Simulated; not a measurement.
**PtSe2/PtSe2 (1T bilayer): the gap up the ladder of methods**

Aim: the gap of PtSe2/PtSe2 (1T bilayer) at several levels of theory on one structure, with the time that each takes.

Method: density functionals, hybrids and G0W0, plane waves, PAW.

This is a report of a sequence of runs, with most program output left out.

In doubt: masses and optical values from hybrid runs of this build are listed as unsure, which bears on the screening that GW takes from such a start.

## (1) The structure

The cell holds 6 atoms: 2 Pt and 4 Se. Its edges and angles: a = 3.710 Å, b = 3.710 Å, c = 39.600 Å, α = 90.0°, β = 90.0°, γ = 120.0°. Regions: layer 1 (PtSe2), 3 atoms (1 Pt and 2 Se); layer 2 (PtSe2), 3 atoms (1 Pt and 2 Se). Vacuum lies along c.

The structure was relaxed with PBE-D3(BJ). The runs that relaxed it are not among those shown. Spin-orbit coupling is left out unless a step names it. The default PAW set here is soft_2. Its files were made with PBE. The Coulomb interaction is cut off across the vacuum.

## (2) PBE on the 6×6×1 mesh

Levels along a band path and on the mesh show where this functional puts the band edges.

This step: DFT, PBE, plane waves, PAW.

input.yaml reads:

```yaml
crystal:
  lattice:
    - [3.7095733006, 0.0, 0.0]
    - [-1.8547866503, 3.2125847155, 0.0]
    - [0.0, 0.0, 39.6]
  atoms:
    - { symbol: Pt, position: [0.0, 0.0, 0.429850082] }
    - { symbol: Se, position: [0.3333333333, 0.6666666667, 0.4631258126] }
    - { symbol: Se, position: [0.6666666667, 0.3333333333, 0.3963541962] }
    - { symbol: Pt, position: [0.3333333333, 0.6666666667, 0.570149918] }
    - { symbol: Se, position: [0.6666666667, 0.3333333333, 0.6036458038] }
    - { symbol: Se, position: [0.0, 0.0, 0.5368741874] }
  periodic: [true, true, false]
kpoints:
  mp_grid: { grid: [6, 6, 1] }
  band_path:
    path:
      - [0, 0, 0]
      - [0.5, 0, 0]
      - [0.3333333333333, 0.3333333333333, 0]
      - [0, 0, 0]
    npoints: 10
hamiltonian:
  xc: pbe
scf:
  occupations: { method: fermi_dirac, width: 0.02 }
  n_extra_bands: 6
output:
  eigenvalues: true
  write_density: true
  write_potential: true
  elf: true
  volumetric_format: npy
```

Command:

```
dft run input.yaml --threads 8 --pin off --max-ram 17510MiB --backend cpu --events-out ev --progress --plain --runs-dir out
```

The job ended after 3.8 s (8 threads of Arm Neoverse V2, shared host; peak memory 1.4 GiB; 29 s of CPU time).

This step gave:

| Property | Result |
| --- | --- |
| filled bands | 50 |
| gap | 0.6602 eV |
| valence top at | k = (0.067, 0.067, 0.000) |
| conduction bottom at | k = (0.250, 0.000, 0.000) |
| least direct gap | 1.104 eV |
| cell height | 39.6 Å |
| thickness between outer atoms | 8.209 Å |
| ionisation potential (top face) | 5.137 eV |
| electron affinity (top face) | 4.477 eV |

Over mesh and path the gap is 0.660 eV, from k = (0.067, 0.067, 0.000) to k = (0.250, 0.000, 0.000). The least direct gap found is 1.104 eV, at k = (0.200, 0.000, 0.000). On the 6×6×1 mesh alone the same run gives 0.954 eV, so that mesh misses an edge of PBE: 0.954 − 0.660 = +0.294 eV. The program's warnings for this run: xc potential rough in thin density.

## (3) PBE+SOC on the 6×6×1 mesh

This run has two-component orbitals with spin-orbit coupling.

This step: DFT, PBE with spin-orbit coupling, plane waves, PAW.

input.yaml, the sections that differ from step 2:

```yaml
kpoints:
  mp_grid: { grid: [6, 6, 1] }
  band_path:
    path:
      - [0.0, 0.0, 0.0]
      - [0.5, 0.0, 0.0]
      - [0.3333333333, 0.3333333333, 0.0]
      - [0.0666666667, 0.0666666667, 0.0]
      - [0.25, 0.0, 0.0]
      - [0.2, 0.0, 0.0]
    npoints: 1
scf:
  occupations: { method: fermi_dirac, width: 0.02 }
  n_extra_bands: 12
magnetization:
  noncollinear: true
  spin_orbit: true
output:
  eigenvalues: true
# crystal, hamiltonian: as in step 2
```

The job ended after 26 s (8 threads; peak memory 4 GiB).

Numbers from this step:

- gap: 0.6424 eV
- valence top at: k = (0.067, 0.067, 0.000)
- conduction bottom at: k = (0.250, 0.000, 0.000)
- least direct gap: 1.035 eV
- cell height: 39.6 Å
- thickness between outer atoms: 8.209 Å
- ionisation potential (top face): 5.091 eV
- electron affinity (top face): 4.448 eV

Over mesh and listed points the gap is 0.642 eV, from k = (0.067, 0.067, 0.000) to k = (0.250, 0.000, 0.000). The least direct gap found is 1.035 eV, at k = (0.200, 0.000, 0.000). On the 6×6×1 mesh alone the same run gives 0.912 eV, so that mesh misses an edge of PBE+SOC: 0.912 − 0.642 = +0.270 eV. PBE+SOC against PBE: 0.642 − 0.660 = −0.018 eV, with the same mesh, set of files (read in its fully relativistic form for the spin-orbit run) and cutoff, and both edges at the same k points. The spin-orbit run sees mesh and listed points alone, so its gap is an upper bound: the coupling can move an edge off these points, and the change over the zone, its sign included where it is small, is not known.

## (4) HSE06 on the 6×6×1 mesh

HSE06 mixes in a quarter of exact exchange at short range.

This step: DFT, HSE06, plane waves, PAW.

input.yaml: that of step 3 with these lines changed.

```diff
@@ -25,9 +25,6 @@
 hamiltonian:
-  xc: pbe
+  xc: hse06
 scf:
-  occupations: { method: fermi_dirac, width: 0.02 }
-  n_extra_bands: 12
-magnetization:
-  noncollinear: true
-  spin_orbit: true
+  occupations: { method: fixed }
+  n_extra_bands: 6
 output:
```

Elapsed: 2.1 min, on 8 threads; peak memory 8.4 GiB; 15 min of CPU time.

Numbers from this step:

| Quantity | Value |
| --- | --- |
| gap | 1.192 eV |
| valence top at | k = (0.067, 0.067, 0.000) |
| conduction bottom at | k = (0.250, 0.000, 0.000) |
| least direct gap | 1.680 eV |
| ionisation potential (top face) | 5.582 eV |
| electron affinity (top face) | 4.390 eV |
| exact-exchange fraction | 0.25 |

Over mesh and listed points the gap is 1.192 eV, from k = (0.067, 0.067, 0.000) to k = (0.250, 0.000, 0.000). The least direct gap found is 1.680 eV, at k = (0.200, 0.000, 0.000). On the 6×6×1 mesh alone the same run gives 1.545 eV, so that mesh misses an edge of HSE06: 1.545 − 1.192 = +0.353 eV. HSE06 against PBE: 1.192 − 0.660 = +0.532 eV, with the same mesh, files and cutoff, and both edges at the same k points.

## (5) G0W0@PBE, 6×6×1 mesh, 696 empty bands, screening to 75 eV

G0W0 replaces the xc potential by a self-energy built once from the orbitals of the start. Levels are corrected in the window of bands that the input names, at points of the mesh.

This step: G0W0 on PBE, plane waves, PAW.

input.yaml: that of step 4 with these lines changed.

```diff
@@ -15,17 +15,12 @@
   mp_grid: { grid: [6, 6, 1] }
-  band_path:
-    path:
-      - [0.0, 0.0, 0.0]
-      - [0.5, 0.0, 0.0]
-      - [0.3333333333, 0.3333333333, 0.0]
-      - [0.0666666667, 0.0666666667, 0.0]
-      - [0.25, 0.0, 0.0]
-      - [0.2, 0.0, 0.0]
-    npoints: 1
 hamiltonian:
-  xc: hse06
+  xc: pbe
 scf:
   occupations: { method: fixed }
-  n_extra_bands: 6
-output:
-  eigenvalues: true
+  convergence: { dr2_threshold: 1.0e-10 }
+gw:
+  n_empty_bands: 696
+  ecut_chi: 75.0
+  qp_bands: [v2, c2]
+  qp_kpoints: band_edges
+  screening: { model: contour_deformation }
```

Run time: 5.7 min. Hardware: 8 threads; peak memory 11 GiB; 44 min of CPU time.

This step gave:

* bands summed: 746
* plane waves in the screening matrix: 745
* G0W0 gap over the corrected points: 1.510 eV
* k of the valence top: 0, 0.1667, 0
* k of the conduction bottom: 0.3333, 0.3333, 0
* starting gap on the mesh: 0.9544 eV
* Z at the valence top: 0.7179
* Z at the conduction bottom: 0.7215
* least direct G0W0 gap over the corrected points: 1.715 eV

Over 6 of 7 irreducible mesh points the G0W0 gap is 1.510 eV, from k = (0.000, 0.167, 0.000) to k = (0.333, 0.333, 0.000). The PBE gap of this run on the mesh is 0.954 eV. The two states that bound the G0W0 gap lie that far apart at the start, so the correction of the gap is 1.510 − 0.954 = +0.556 eV.

## (6) G0W0@HSE06, 6×6×1 mesh, 323 empty bands, screening to 45 eV

This step: G0W0 on HSE06, plane waves, PAW.

input.yaml: that of step 5 with these lines changed.

```diff
@@ -16,9 +16,8 @@
 hamiltonian:
-  xc: pbe
+  xc: hse06
 scf:
   occupations: { method: fixed }
-  convergence: { dr2_threshold: 1.0e-10 }
 gw:
-  n_empty_bands: 696
-  ecut_chi: 75.0
+  n_empty_bands: 323
+  ecut_chi: 45
   qp_bands: [v2, c2]
```

Run time: 6.4 min. Hardware: 8 threads; peak memory 9.4 GiB.

This step gave:

```
bands summed                                    : 373
plane waves in the screening matrix             : 295
G0W0 gap over the corrected points              : 1.819 eV
k of the valence top                            : 0, 0.1667, 0
k of the conduction bottom                      : 0.3333, 0.3333, 0
starting gap on the mesh                        : 1.545 eV
Z at the valence top                            : 0.7607
Z at the conduction bottom                      : 0.7634
least direct G0W0 gap over the corrected points : 2.038 eV
```

Over 6 of 7 irreducible mesh points the G0W0 gap is 1.819 eV, from k = (0.000, 0.167, 0.000) to k = (0.333, 0.333, 0.000). The HSE06 gap of this run on the mesh is 1.545 eV. The two states that bound the G0W0 gap lie that far apart at the start, so the correction of the gap is 1.819 − 1.545 = +0.274 eV. G0W0@HSE06 against G0W0@PBE with 746 bands: 1.819 − 1.510 = +0.309 eV. The runs also differ in empty bands (696 and 323) and screening cutoff (eV) (75.0 and 45), so how much of this comes from the start alone is not known.

## (7) Gap and time by level

Each gap is the least one over the points named; times are wall times on shared hosts, not benchmarks. A G0W0 time includes the run's own self-consistent start. Runs with listed points see these and the mesh alone, so an edge that moves elsewhere is missed. Rows marked * are further runs, not shown as steps, whose inputs differ from the G0W0 step on the same start in the columns given; solver thresholds can differ too.

```tsv
level	mesh	files, cutoff	bands summed, screening	points	gap (eV)	valence top	conduction bottom	least direct gap (eV)	time
PBE	6×6×1	soft_2 PAW, 420 eV	-	mesh and path	0.660	(0.067, 0.067, 0.000)	(0.250, 0.000, 0.000)	1.104	3.8 s
PBE+SOC	6×6×1	soft_2 PAW, 420 eV	-	mesh and listed points	0.642	(0.067, 0.067, 0.000)	(0.250, 0.000, 0.000)	1.035	26 s
HSE06	6×6×1	soft_2 PAW, 420 eV	-	mesh and listed points	1.192	(0.067, 0.067, 0.000)	(0.250, 0.000, 0.000)	1.680	2.1 min
G0W0@PBE*	6×6×1	soft_2 PAW, 420 eV	331, 41 eV	6 of 7 irreducible mesh points	1.435	(0.000, 0.167, 0.000)	(0.333, 0.333, 0.000)	1.647	70 s
G0W0@PBE	6×6×1	soft_2 PAW, 420 eV	746, 75 eV	6 of 7 irreducible mesh points	1.510	(0.000, 0.167, 0.000)	(0.333, 0.333, 0.000)	1.715	5.7 min
G0W0@HSE06	6×6×1	soft_2 PAW, 420 eV	373, 45 eV	6 of 7 irreducible mesh points	1.819	(0.000, 0.167, 0.000)	(0.333, 0.333, 0.000)	2.038	6.4 min
```

## (8) What came out

```json
{
 "PBE, over mesh and path": "0.660 eV",
 "PBE+SOC, over mesh and listed points": "0.642 eV",
 "HSE06, over mesh and listed points": "1.192 eV",
 "G0W0@PBE (746 bands, 6×6×1), over 6 of 7 irreducible mesh points": "1.510 eV",
 "G0W0@HSE06, over 6 of 7 irreducible mesh points": "1.819 eV",
 "known limits": "finite bands, screening cutoff and k mesh; no spin-orbit coupling in G0W0; no spin polarisation"
}
```

What this shows: The rows run from 0.642 eV (PBE+SOC) to 1.819 eV (G0W0@HSE06). They differ in bands and screening cutoff of G0W0 and the points over which the gap was sought as well as in level, so only pairs that share these are like for like. PBE+SOC against PBE: 0.642 − 0.660 = −0.018 eV, with the same mesh, set of files (read in its fully relativistic form for the spin-orbit run) and cutoff, and both edges at the same k points. The spin-orbit run sees mesh and listed points alone, so its gap is an upper bound: the coupling can move an edge off these points, and the change over the zone, its sign included where it is small, is not known. HSE06 against PBE: 1.192 − 0.660 = +0.532 eV, with the same mesh, files and cutoff, and both edges at the same k points. G0W0@PBE (746 bands, 6×6×1) moves the gap of its own start on the mesh by 1.510 − 0.954 = +0.556 eV, between the same two levels. Over mesh and path, PBE puts the valence top at k = (0.067, 0.067, 0.000) and conduction bottom at k = (0.250, 0.000, 0.000), where no G0W0 correction was computed. The G0W0 gap over the whole zone is therefore not known from this run; at its settings it can only be equal to or under the 1.510 eV found, and no correction is carried over from another point. For the start itself the gap is 0.660 eV over mesh and path and 0.954 eV on the mesh of the G0W0 run. G0W0@HSE06 moves the gap of its own start on the mesh by 1.819 − 1.545 = +0.274 eV, between the same two levels. Over mesh and listed points, HSE06 puts the valence top at k = (0.067, 0.067, 0.000) and conduction bottom at k = (0.250, 0.000, 0.000), where no G0W0 correction was computed. The G0W0 gap over the whole zone is therefore not known from this run; at its settings it can only be equal to or under the 1.819 eV found, and no correction is carried over from another point. For the start itself the gap is 1.192 eV over mesh and listed points and 1.545 eV on the mesh of the G0W0 run. What spin-orbit coupling does to the G0W0 levels was not computed, so no sum with the G0W0 gap is formed. For G0W0@PBE: from 331 bands and 41 eV to 746 bands and 75 eV the gap moves by 1.510 − 1.435 = +0.075 eV; bands and screening cutoff rise together, so their parts are not told apart. Two runs can't test a law of convergence, so the limit is not known. The other G0W0 rows are shown at one basis each (373 bands), so their distance from the limit is not known here. The G0W0 runs are scalar-relativistic. The runs have no spin polarisation, and the cell holds Pt; whether a magnetic state lies lower is not shown here. Where d states form a band edge, one-shot GW is known to depend on its start; the orbital character of the edges was not analysed here. No pair of G0W0 runs that differ in the mesh alone is shown (6×6×1 is a supercell whose nearest images lie 22 Å apart), so the error from the mesh is not known here. G0W0 is shown with one set of atomic data (soft_2 PAW), so the error from the files is not known here.

[Paths, hosts, dates, memory and timing lines, banners, echoed tables and standing remarks are left out of the program output.]

[Logs are printed without paths, hosts, clocks, repeated set-up lines and the standing remarks that a program may print on its own settings, such as how far it seeks lower states.]

[Runs of the session that timed out or met a known fault of the program may be left out.]

[Cells called generated may have been cut or substituted from an entry of the Crystallography Open Database or the Materials Project.]

[Hosts, paths, dates, database ids (printed as entryN), source tags and the programs' standing remarks are cut or masked in the printed files.]
